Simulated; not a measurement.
# Lattice dynamics of RbVF3 (Pm-3m), part 2 of 3

Aim: the vibrations of RbVF3 (Pm-3m), their spectra, and whether the structure is stable.

DFT PBEsol, scalar-relativistic, plane waves, PAW; PAW set soft_1.

So far. Step 3 (A magnetic order at the starting cell, 10 atoms): At this level the gap is 1.53 eV on the k-mesh of the self-consistent run, which can miss the band edges. The cell carries a net spin moment of 0.00 μB and an absolute one of 5.89 μB, so the moments cancel. Step 5 (The orders compared): The start carried on is the antiferromagnetic, q = (0.5, 0.5, 0.5) one.

### Step 6. Relaxation

Harmonic phonons are second derivatives at a point where the forces vanish, and they are wanted at zero stress, so atoms and cell are relaxed first.

Input file input.yaml:

```yaml
crystal:
  lattice:
    - [4.182, 4.182, 0.0]
    - [4.182, 0.0, 4.182]
    - [4.182, 0.0, -4.182]
  atoms:
    - { symbol: Rb, position: [0.0, 0.0, 0.0] }
    - { symbol: Rb, position: [0.0, 0.5, 0.5] }
    - { symbol: V, position: [0.5, 0.25, 0.75], spin: 2.41 }
    - { symbol: V, position: [0.5, 0.75, 0.25], spin: -2.41 }
    - { symbol: F, position: [0.5, 0.0, 0.0] }
    - { symbol: F, position: [0.5, 0.5, 0.5] }
    - { symbol: F, position: [0.5, 0.0, 0.5] }
    - { symbol: F, position: [0.5, 0.5, 0.0] }
    - { symbol: F, position: [0.0, 0.5, 0.0] }
    - { symbol: F, position: [0.0, 0.0, 0.5] }
kpoints:
  mp_grid: { grid: [8, 8, 8] }
hamiltonian:
  xc: pbesol
  pseudopotentials: { kind: paw, paw: { folder: soft_1 }, xc_functional: pbe }
scf:
  occupations: { method: gaussian, width: 0.02 }
output:
  forces: true
  stress: true
  eigenvalues: true
  populations: true
  write_density: true
  write_potential: true
  elf: true
  volumetric_format: npy
magnetization:
  spin_polarized: true
relax:
  adjacent_minimum: "off"
  f_tol: 0.005
  max_steps: 80
  cell: { stress_tol: 0.05 }
```

Command:

```
dft run input.yaml --threads 4 --pin off --max-ram 10240MiB --backend cpu --events-out ev --progress --plain --runs-dir out
```

Numbers of over 12 decimals in the logs are rounded to 6 here.

What it wrote:

```text
[...]
Crystal: 10 atoms, lattice volume = 146.279 Å³
Basis set: ecut = 420 eV, 2837 PW (Γ), exchange–correlation on 80×80×80 points (8 copies of the dense FFT grid, shifted against one another)
Bands: 56, of which v1, the nominal top of the filled ones, is band 43 counted from 1 (42 counted from 0)
Symmetry: 48 space group operations
[...]
k-points: 29 of 512
[...]
Starting moments: Σ|m| = 4.82 μB on 2 of 10 sites
[...]
SCF iter   1: F=—  HF=-17026.694938 eV  |F-HF|=—  |Δ(HF+E_count)|=         —  Δρ=1.15e-1 (↑1.15e-1 ↓1.15e-1)  dr2=6.35e1  dr2_m=1.28e0  M=0.000 μB ∫|m|=5.596 μB  β_m=0.30  ethr=3.10e-3  ⟨swp⟩=6.1  Hψ=5939  notcnv=0  defer=6
[...]
SCF iter  11: F=-17016.467441 eV  HF=-17016.467441 eV  |F-HF|=1.55e-8  |Δ(HF+E_count)|=   8.69e-8  Δρ=1.10e-6 (↑1.10e-6 ↓1.10e-6)  dr2=5.40e-9  dr2_m=1.14e-11  M=0.000 μB ∫|m|=5.898 μB  ethr=1.16e-10  ⟨swp⟩=14.2  Hψ=11263  notcnv=0
SCF 1 converged in 11 iterations: F = -17016.467441 eV  dr2 = 5.40e-9
[...]
relax step   1: F+E_penalty+E_count = -17016.46744130 eV  Δ(F+E_penalty+E_count) = +0.000e0 eV  max|allowed force component| = 1.059e-28 eV/Å  Δτ_max = 0.0000 Å  P = -2.323 GPa  Ω = 146.279 Å³  (11 SCF iters, dr2 threshold 1.00e-7 eV, accepted)
Crystal: 10 atoms, lattice volume = 143.132 Å³
Basis set: ecut = 420 eV, 2741 PW (Γ), exchange–correlation on 80×80×80 points (8 copies of the dense FFT grid, shifted against one another)
[...]
Starting moments: Σ|m| = 4.82 μB on 2 of 10 sites; this step starts from the density that it was given
[...]
iter 1 solved again at ethr=7.96e-6 eV; its pass at ethr=3.10e-3 eV (dr2=6.84e-3 eV) is discarded
[...]
SCF iter   7: F=-17016.504619 eV  HF=-17016.504619 eV  |F-HF|=3.33e-9  |Δ(HF+E_count)|=   2.37e-7  Δρ=2.45e-6 (↑2.45e-6 ↓2.45e-6)  dr2=3.57e-8  dr2_m=4.28e-10  M=0.000 μB ∫|m|=5.874 μB  ethr=3.52e-10  ⟨swp⟩=6.6  Hψ=9868  notcnv=0
SCF 2 converged in 7 iterations: F = -17016.504619 eV  dr2 = 3.57e-8
relax step   2: F+E_penalty+E_count = -17016.50461927 eV  Δ(F+E_penalty+E_count) = -3.718e-2 eV  max|allowed force component| = 8.409e-29 eV/Å  Δτ_max = 0.0000 Å  P = -0.722 GPa  Ω = 143.132 Å³  energy of the carried Pulay correction = +6.976e-3 eV  (7 SCF iters, dr2 threshold 1.00e-6 eV, accepted)
Crystal: 10 atoms, lattice volume = 141.757 Å³
Basis set: ecut = 420 eV, 2733 PW (Γ), exchange–correlation on 80×80×80 points (8 copies of the dense FFT grid, shifted against one another)
[...]
SCF iter   6: F=-17016.510682 eV  HF=-17016.510682 eV  |F-HF|=2.49e-8  |Δ(HF+E_count)|=   2.14e-6  Δρ=4.21e-6 (↑4.21e-6 ↓4.21e-6)  dr2=7.36e-8  dr2_m=2.77e-9  M=0.000 μB ∫|m|=5.864 μB  ethr=1.09e-9  ⟨swp⟩=7.3  Hψ=10788  notcnv=0
SCF 3 converged in 6 iterations: F = -17016.510682 eV  dr2 = 7.36e-8
relax step   3: F+E_penalty+E_count = -17016.51068246 eV  Δ(F+E_penalty+E_count) = -6.063e-3 eV  max|allowed force component| = 6.911e-29 eV/Å  Δτ_max = 0.0000 Å  P = +0.036 GPa  Ω = 141.757 Å³  energy of the carried Pulay correction = +1.007e-2 eV  (6 SCF iters, dr2 threshold 1.00e-6 eV, accepted)
[...]
relax step   4: F+E_penalty+E_count = -17016.50227879 eV  Δ(F+E_penalty+E_count) = +8.404e-3 eV  max|allowed force component| = 5.635e-29 eV/Å  Δτ_max = 0.0000 Å  P = -0.084 GPa  Ω = 141.757 Å³  stress off target by 8.43e-2 GPa  SCF on the basis re-selected at this cell (its energy is not comparable with the rows above)  (8 SCF iters)
[...]
relax step   5: F+E_penalty+E_count = -17016.50266315 eV  Δ(F+E_penalty+E_count) = -3.844e-4 eV  max|allowed force component| = 9.587e-29 eV/Å  Δτ_max = 0.0000 Å  P = +0.001 GPa  Ω = 141.606 Å³  energy of the carried Pulay correction = +3.449e-4 eV  (6 SCF iters, dr2 threshold 1.78e-8 eV, accepted)
[...]
SCF iter   1: F=—  HF=-17016.502377 eV  |F-HF|=—  |Δ(HF+E_count)|=         —  Δρ=3.37e-6 (↑3.37e-6 ↓3.37e-6)  dr2=9.83e-9  dr2_m=7.77e-11  M=0.000 μB ∫|m|=5.864 μB  β_m=0.65  ethr=1.59e-7  ⟨swp⟩=4.1  Hψ=10641  notcnv=0
eigensolver tolerance schedule: the retry pair's looser diagonalisation over-reported the residual by 13885.32 of it (diagonalisation noise at 2.46 of the residual, at the tolerance the schedule requests for it); recorded, not acted on — ethr = c·dr2/N_el stays at c = 1.0e-1
[...]
SCF iter   2: F=—  HF=-17016.502378 eV  |F-HF|=—  |Δ(HF+E_count)|=   1.31e-6  Δρ=1.36e-6 (↑1.36e-6 ↓1.36e-6)  dr2=5.62e-9  dr2_m=1.10e-11  M=0.000 μB ∫|m|=5.864 μB  β_m=0.50  ethr=1.14e-11  ⟨swp⟩=3.4  Hψ=4085  notcnv=0
[...]
SCF iter   5: F=-17016.502378 eV  HF=-17016.502378 eV  |F-HF|=1.46e-11  |Δ(HF+E_count)|=  1.09e-10  Δρ=7.30e-8 (↑7.30e-8 ↓7.30e-8)  dr2=3.22e-11  dr2_m=5.63e-14  M=0.000 μB ∫|m|=5.864 μB  ethr=1.00e-12  ⟨swp⟩=4.1  Hψ=6582  notcnv=0
SCF 6 converged in 5 iterations: F = -17016.502378 eV  dr2 = 3.22e-11
relax step   6: F+E_penalty+E_count = -17016.50237789 eV  Δ(F+E_penalty+E_count) = +2.853e-4 eV  max|allowed force component| = 2.041e-28 eV/Å  Δτ_max = 0.0000 Å  P = -0.002 GPa  Ω = 141.606 Å³  stress off target by 1.82e-3 GPa  SCF on the basis re-selected at this cell (its energy is not comparable with the rows above)  (5 SCF iters)
[...]
SCF converged after 5 iterations
Magnetization: 0.0000 μB (43.0000 up, 43.0000 down)
Absolute magnetization: 5.8553 μB (∫|ρ↑−ρ↓|, with the PAW one-centre terms)
[...]
Per-site moments (μB) at R_I (Å): [(-4.443954647065893e-17, 1.206682), (4.4439546470658924e-17, 1.206682), (2.158511, 0.853253), (-2.158511, 0.853253), (-2.4651892439869958e-17, 0.853253), (2.4651892439870004e-17, 0.853253), (9.473446359991517e-17, 0.853253), (-3.8974862868143e-17, 0.853253), (-3.416821490922855e-17, 0.853253), (3.416821490922861e-17, 0.853253)]
Free energy (F): -17016.502378 eV
[...]
Internal energy: -17016.502378 eV  (E = F + TS)
E sigma→0 (E₀):  -17016.502378 eV
Fermi energy:    10.152450 eV
[...]
--- Stress (GPa, compression-positive) ---
       -0.001818       0.000000       0.000000
       -0.000000      -0.001818       0.000000
       -0.000000       0.000000      -0.001818
  P = ⅓ Tr σ = -0.0018 GPa (-0.018 kbar)
--- Band table (eV; the first three rows and the last of 58) ---
  k-point 0 ↑: bands = [... 39 lower, 3.6497, 9.1162, 9.1162, 9.1162, 10.9357, 10.9357, 11.0669, 12.0915, ... 9 higher]
  k-point 1 ↑: bands = [... 39 lower, 3.6276, 9.1440, 9.1443, 9.1443, 10.9994, 10.9994, 11.2791, 12.0575, ... 9 higher]
  k-point 2 ↑: bands = [... 39 lower, 3.5653, 9.2093, 9.2106, 9.2106, 11.1670, 11.1670, 11.8457, 12.0148, ... 9 higher]
  k-point 28 ↓: bands = [... 39 lower, 3.4267, 9.2901, 9.2901, 9.3684, 11.0718, 11.2387, 12.0696, 12.0696, ... 9 higher]
--- Relaxed structure (4 steps of the walk, 4 accepted, 2 SCFs on fresh bases) ---
  F+E_penalty+E_count = -17016.50237789 eV   max|allowed force component| = 2.041e-28 eV/Å   (the final SCF, on the basis selected at the relaxed cell)
  cell:  # Å, volume = 141.6059 Å³
    - [4.136984, 4.136984, 0]
    - [4.136984, 0, 4.136984]
    - [4.136984, 0, -4.136984]
  atoms:
    - { symbol: Rb, position: [0, 0, 0] }
    - { symbol: Rb, position: [0, 0.5, 0.5] }
    - { symbol: V, position: [0.500000, 0.250000, 0.75] }
    - { symbol: V, position: [0.500000, 0.750000, 0.25] }
    - { symbol: F, position: [0.500000, 0, 0] }
    - { symbol: F, position: [0.500000, 0.5, 0.5] }
    - { symbol: F, position: [0.500000, 0.0, 0.500000] }
    - { symbol: F, position: [0.500000, 0.5, 0.0] }
    - { symbol: F, position: [0, 0.500000, 0.0] }
    - { symbol: F, position: [0, 0.0, 0.5] }
--- Löwdin populations: 10 sites ---
  site symbol       q [e]    m [muB]
     0     Rb      8.1444    -0.0000
     1     Rb      8.1444    -0.0000
     2      V     11.8913     2.8539
     3      V     11.8913    -2.8539
     4      F      7.6011     0.0000
     5      F      7.6011     0.0000
     6      F      7.6011     0.0000
     7      F      7.6011     0.0000
     8      F      7.6011     0.0000
     9      F      7.6011     0.0000
  spilling = 0.003746 (of n_electrons = 86.000000)
```

Run time: 40 s. Hardware: 4 threads of Arm Neoverse V1, shared host; peak memory 0.74 GiB.

The steps of the relaxation:

```
step  energy less that of the first step (eV)  largest force component (eV/Å)  pressure (GPa)  volume (Å³)
   1                                   0.0000                          0.0000           -2.32       146.28
   2                                  -0.0372                          0.0000           -0.72       143.13
   3                                  -0.0432                          0.0000            0.04       141.76
  4*                                  -0.0348                          0.0000           -0.08       141.76
   5                                  -0.0352                          0.0000            0.00       141.61
  6*                                  -0.0349                          0.0000            0.00       141.61
```

Relaxation steps marked * repeat the geometry before them on a plane-wave basis chosen anew for their cell, so energy and pressure can jump there.

Forces are held to the 48 operations that the run works with; a distortion that breaks them can't arise in this run.

```
     cell as run  before  after  change
           a (Å)   5.914  5.851  -1.1 %
           b (Å)   5.914  5.851  -1.1 %
           c (Å)   5.914  5.851  -1.1 %
volume (Å³/atom)   14.63  14.16  -3.2 %
```

Numbers from this step:

```yaml
absolute_magnetization: 5.855 μB
pressure: -0.001818 GPa
gap_on_the_k_mesh: 1.567 eV
volume_per_atom: 14.16 Å³
gap_by_spin: 1.567, 1.567 eV
direct_gap_on_mesh: 1.617 eV
```

Spin density in the bc plane at fractional x = 0.500, with atoms of V and F within 0.2 Å of it.

Values in e/Å³, 16 rows by 16 columns, each cell a mean:
```
 0.0  0.0  0.0  0.1  0.1  0.0  0.0  0.0  0.0  0.0  0.0  0.0  0.0  0.0  0.0  0.0
 0.0  0.0  0.0  0.2  0.3  0.1  0.0  0.0  0.0  0.0  0.0  0.0  0.0  0.0  0.0  0.0
 0.0  0.1  0.1  0.7  1.2  0.3  0.1  0.0  0.0  0.0  0.0  0.0  0.0  0.0  0.0  0.0
 0.0  0.1  0.7  1.9  2.6  1.2  0.3  0.1  0.0  0.0  0.0  0.0  0.0  0.0  0.0  0.0
 0.0  0.1  0.3  1.3  1.9  0.7  0.2  0.1  0.0  0.0  0.0  0.0  0.0  0.0  0.0  0.0
 0.0  0.0  0.0  0.3  0.7  0.1  0.0  0.0  0.0  0.0  0.0  0.0  0.0  0.0  0.0  0.0
 0.0  0.0  0.0  0.1  0.1  0.1  0.0  0.0  0.0  0.0  0.0  0.0  0.0  0.0  0.0  0.0
 0.0  0.0  0.0  0.0  0.0  0.0  0.0  0.0  0.0  0.0  0.0  0.0  0.0  0.0  0.0  0.0
 0.0  0.0  0.0  0.0  0.0  0.0  0.0  0.0  0.0  0.0  0.0 -0.1 -0.1  0.0  0.0  0.0
 0.0  0.0  0.0  0.0  0.0  0.0  0.0  0.0  0.0  0.0  0.0 -0.2 -0.3 -0.1  0.0  0.0
 0.0  0.0  0.0  0.0  0.0  0.0  0.0  0.0  0.0 -0.1 -0.1 -0.7 -1.2 -0.3 -0.1  0.0
 0.0  0.0  0.0  0.0  0.0  0.0  0.0  0.0  0.0 -0.1 -0.7 -1.9 -2.6 -1.2 -0.3 -0.1
 0.0  0.0  0.0  0.0  0.0  0.0  0.0  0.0  0.0 -0.1 -0.3 -1.3 -1.9 -0.7 -0.2 -0.1
 0.0  0.0  0.0  0.0  0.0  0.0  0.0  0.0  0.0  0.0  0.0 -0.3 -0.7 -0.1  0.0  0.0
 0.0  0.0  0.0  0.0  0.0  0.0  0.0  0.0  0.0  0.0  0.0 -0.1 -0.1 -0.1  0.0  0.0
 0.0  0.0  0.0  0.0  0.0  0.0  0.0  0.0  0.0  0.0  0.0  0.0  0.0  0.0  0.0  0.0
```
Columns run along b (5.9 Å), rows up along c (5.9 Å). Atoms in or near the plane, at fractional coordinates: V at (0.25, 0.75), V at (0.75, 0.25), F at (0.00, 0.00), F at (0.50, 0.50), F at (0.00, 0.50), F at (0.50, 0.00).

Valence density in the bc plane at fractional x = 0.500, with atoms of V and F within 0.2 Å of it. It is the smooth field of the valence electrons, not physical close to the nuclei.

Values in e/Å³, 16 rows by 16 columns, each cell a mean:
```
 8  3  1  0  0  0  1  6  8  3  1  0  0  0  1  6
 2  1  0  1  1  1  1  1  2  1  0  0  0  0  0  1
 0  0  1  5  7  3  1  0  0  0  0  0  0  0  0  0
 0  0  3 11 14  7  1  0  0  0  0  0  0  0  0  0
 0  0  2  8 11  5  1  0  0  0  0  0  0  0  0  0
 1  1  1  2  3  1  0  1  1  0  0  0  0  0  0  1
 4  2  1  0  0  0  1  3  5  2  0  0  0  0  1  3
12  4  1  0  0  0  2  8 12  5  1  0  0  0  2  8
 8  3  1  0  0  0  1  6  8  3  1  0  0  0  1  6
 2  1  0  0  0  0  0  1  2  1  0  1  1  1  1  1
 0  0  0  0  0  0  0  0  0  0  1  5  7  3  1  0
 0  0  0  0  0  0  0  0  0  0  3 11 14  7  1  0
 0  0  0  0  0  0  0  0  0  0  2  8 11  5  1  0
 1  0  0  0  0  0  0  1  1  1  1  2  3  1  0  1
 5  2  0  0  0  0  1  3  4  2  1  0  0  0  1  3
12  5  1  0  0  0  2  8 12  4  1  0  0  0  2  8
```
Columns run along b (5.9 Å), rows up along c (5.9 Å). Atoms in or near the plane, at fractional coordinates: V at (0.25, 0.75), V at (0.75, 0.25), F at (0.00, 0.00), F at (0.50, 0.50), F at (0.00, 0.50), F at (0.50, 0.00).

ELF in the bc plane at fractional x = 0.500, with atoms of V and F within 0.2 Å of it. It is the smooth field of the valence electrons, not physical close to the nuclei.

Ten even steps from '0' (0.01) to '9' (0.79), each cell a mean:
```
8951128989710499
9613413898510279
3126841243100024
0268884100000000
1147863121000011
7314621577300157
9931216999710389
6971039869720498
8971049989511289
9851027996134138
4310002431268412
0000000002688841
2100001111478631
7730015773146215
9971038999312169
6972049869710398
```
Columns run along b (5.9 Å), rows up along c (5.9 Å). Atoms in or near the plane, at fractional coordinates: V at (0.25, 0.75), V at (0.75, 0.25), F at (0.00, 0.00), F at (0.50, 0.50), F at (0.00, 0.50), F at (0.50, 0.00).

In this step the volume went from 14.63 to 14.16 Å³/atom.

### Step 7. Tight relaxation

Phonons need a cell at rest on their own settings, so the relaxation is repeated with tight tolerances on forces and stress on the k mesh and occupations of the first response run.

input.yaml, the sections that differ from step 6:

```yaml
crystal:
  lattice:
    - [4.1369839255, 4.1369839255, 0.0]
    - [4.1369839255, 0.0, 4.1369839255]
    - [4.1369839255, 0.0, -4.1369839255]
  atoms:
    - { symbol: Rb, position: [0.0, 0.0, 0.0] }
    - { symbol: Rb, position: [0.0, 0.5, 0.5] }
    - { symbol: V, position: [0.5, 0.25, 0.75], spin: 2.37 }
    - { symbol: V, position: [0.5, 0.75, 0.25], spin: -2.37 }
    - { symbol: F, position: [0.5, 0.0, 0.0] }
    - { symbol: F, position: [0.5, 0.5, 0.5] }
    - { symbol: F, position: [0.5, 0.0, 0.5] }
    - { symbol: F, position: [0.5, 0.5, 0.0] }
    - { symbol: F, position: [0.0, 0.5, 0.0] }
    - { symbol: F, position: [0.0, 0.0, 0.5] }
output:
  forces: true
  stress: true
  eigenvalues: true
  populations: true
relax:
  adjacent_minimum: "off"
  f_tol: 0.001
  max_steps: 60
  cell: { stress_tol: 0.01 }
# kpoints, hamiltonian, scf, magnetization: as in step 6
```

What it wrote:

```text
[...]
Crystal: 10 atoms, lattice volume = 141.606 Å³
Basis set: ecut = 420 eV, 2733 PW (Γ), exchange–correlation on 80×80×80 points (8 copies of the dense FFT grid, shifted against one another)
Bands: 56, of which v1, the nominal top of the filled ones, is band 43 counted from 1 (42 counted from 0)
Symmetry: 48 space group operations
[...]
site symbol       q [e]    m [muB]
     0     Rb      8.1444     0.0000
     1     Rb      8.1444     0.0000
     2      V     11.8913     2.8539
     3      V     11.8913    -2.8539
     4      F      7.6011    -0.0000
     5      F      7.6011    -0.0000
     6      F      7.6011    -0.0000
     7      F      7.6011    -0.0000
     8      F      7.6011    -0.0000
     9      F      7.6011    -0.0000
  spilling = 0.003746 (of n_electrons = 86.000000)
[key lines of the parts left out:]
SCF converged after 6 iterations
Magnetization: 0.0000 μB (43.0000 up, 43.0000 down)
Free energy (F): -17016.502378 eV
Fermi energy:    10.152457 eV
P = ⅓ Tr σ = -0.0018 GPa (-0.018 kbar)
```

Elapsed: 15 s, on 4 threads; peak memory 0.72 GiB.

Little changed from the start: no atom moved by 0.005 Å and no cell edge by 0.1 %.

Numbers from this step:

```yaml
pressure: -0.001821 GPa
```

The forces vanish by symmetry and the pressure is -0.002 GPa, within the tolerances set. The cell now holds 14.16 Å³/atom.

(Part 2 of 3 ends here.)

[Logs are printed without paths, hosts, clocks, repeated set-up lines and the standing remarks that a program may print on its own settings, such as how far it seeks lower states.]

[Hosts, paths, dates, database ids (printed as entryN), source tags and the programs' standing remarks are cut or masked in the printed files.]
